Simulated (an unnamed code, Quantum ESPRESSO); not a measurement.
**Complex bands of CsI, caesium chloride type, lattice constant set to 4.613 Å**

Symmetry: Pm-3m, No. 221, cubic system. The conventional cell has a = 4.613 Å, b = 4.613 Å, c = 4.613 Å, α = 90.00°, β = 90.00°, γ = 90.00°. Nearest to Cs lie 8 I at 3.99 Å. Nearest to I lie 8 Cs at 3.99 Å. Farther neighbours and most contacts between anions are not listed.

```xyz
2
Lattice="4.6130 0.0000 0.0000 0.0000 4.6130 0.0000 0.0000 0.0000 4.6130" Properties=species:S:1:pos:R:3 pbc="T T T"
Cs    0.0000    0.0000    0.0000
I     2.3065    2.3065    2.3065
```

```yaml
method: plane-wave DFT, PBEsol, GBRV ultrasoft pseudopotentials (and 2 further levels or steps)
program: Quantum ESPRESSO 7.5 and the unnamed code
settings_of_one_run: cutoff 40 Ry, fixed occupations, nbnd 12, SCF threshold 1.00e-9 Ry, gbrv-pbesol-1.5 potentials, 6×6×6 k-mesh
notes: The structure was built from a prototype and need not be the compound’s stable phase. A semilocal gap is too small, often by a third to a half and by more in narrow-gap crystals, so real barriers decay faster. Spin-orbit coupling is left out; depending on the atoms that carry the levels of interest, it can split and shift them by tens to hundreds of meV.
gap_on_the_scf_mesh: 3.62 eV
smallest_kappa_at_mid_gap_among_the_four_k_points_at_the_zone_centre: 0.255 Å⁻¹
peak_of_the_smallest_kappa_in_the_stop_band_at_the_zone_centre: 0.256 Å⁻¹
peak_of_the_smallest_kappa_in_the_stop_band_at_1_over_2_0: 0.416 Å⁻¹
peak_of_the_smallest_kappa_in_the_stop_band_at_1_over_2_1_over_2: 0.298 Å⁻¹
peak_of_the_smallest_kappa_in_the_stop_band_at_1_over_4_0: 0.346 Å⁻¹
energy_of_the_peak_at_the_zone_centre_over_the_highest_filled_level: 1.61 eV
peak_at_the_zone_centre_by_dft: 0.256 Å⁻¹
```

With a gap of 3.62 eV on the mesh, the smallest κ at mid-gap among the four k points, at the zone centre is 0.255 Å⁻¹ (PBEsol, GBRV ultrasoft). For a barrier with the Fermi level at mid-gap the slowest state found, at the zone centre, loses a factor of ten in probability every 4.5 Å or so.

### Evanescent states of NaF, rock salt type, lattice constant set to 4.746 Å

The structure is cubic, space group Fm-3m (No. 225). Conventional cell: a = 4.746 Å, b = 4.746 Å, c = 4.746 Å, α = 90.00°, β = 90.00°, γ = 90.00°. Nearest to Na lie 6 F at 2.37 Å. F has 6 Na at 2.37 Å nearest. Farther neighbours and most contacts between anions are not listed.

```xyz
4
Lattice="3.3559 0.0000 0.0000 0.0000 3.3559 0.0000 0.0000 0.0000 4.7460" Properties=species:S:1:pos:R:3 pbc="T T T"
Na    0.0000    0.0000    0.0000
F     1.6780    1.6780    0.0000
Na    1.6780    1.6780    2.3730
F     0.0000    0.0000    2.3730
```

```yaml
method: plane-wave DFT, PBEsol, GBRV ultrasoft pseudopotentials (and 2 further levels or steps)
program: Quantum ESPRESSO 7.5 and the unnamed code
settings_of_one_run: cutoff 40 Ry, fixed occupations, nbnd 20, SCF threshold 1.00e-9 Ry, gbrv-pbesol-1.5 potentials, 8×8×6 k-mesh
notes: The structure was built from a prototype and need not be the compound’s stable phase. A semilocal gap is too small, often by a third to a half and by more in narrow-gap crystals, so real barriers decay faster.
gap_on_the_scf_mesh: 5.80 eV
smallest_kappa_at_mid_gap_among_the_four_k_points_at_the_zone_centre: 0.505 Å⁻¹
peak_of_the_smallest_kappa_in_the_stop_band_at_the_zone_centre: 0.510 Å⁻¹
peak_of_the_smallest_kappa_in_the_stop_band_at_1_over_4_0: 0.827 Å⁻¹
energy_of_the_peak_at_the_zone_centre_over_the_highest_filled_level: 2.52 eV
peak_at_the_zone_centre_by_dft: 0.513 Å⁻¹
```

With a gap of 5.80 eV on the mesh, the smallest κ at mid-gap among the four k points, at the zone centre is 0.505 Å⁻¹ (PBEsol, GBRV ultrasoft). For a barrier with the Fermi level at mid-gap the slowest state found, at the zone centre, loses a factor of ten in probability every 2.3 Å or so.

Wall times in the study that this comes from, which may hold more runs than are used here (PBEsol):

| program | run | formula | atoms | k-mesh | cutoff | hardware | wall time |
| --- | --- | --- | --- | --- | --- | --- | --- |
| unnamed code | SCF and transmission | NaF | 4 | 8×8×6 | 420 eV | 2 threads of Arm Neoverse N1, overloaded host | 29 s |
| unnamed code | SCF and transmission | CsI | 2 | 6×6×6 | 420 eV | 2 threads of Arm Neoverse N1, shared host | 77 s |

Each time is that of one step. Some steps read the files of earlier runs, which need not all be listed here.

[Logs are printed without paths, hosts, clocks, repeated set-up lines and the standing remarks that a program may print on its own settings, such as how far it seeks lower states.]

[Hosts, paths, dates, database ids (printed as entryN), source tags and the programs' standing remarks are cut or masked in the printed files.]

[Maps of the electrostatic potential energy from the unnamed code leave out the sawtooth potential of an applied field or a dipole correction, so their vacuum need not be flat; planar profiles and work functions include it.]
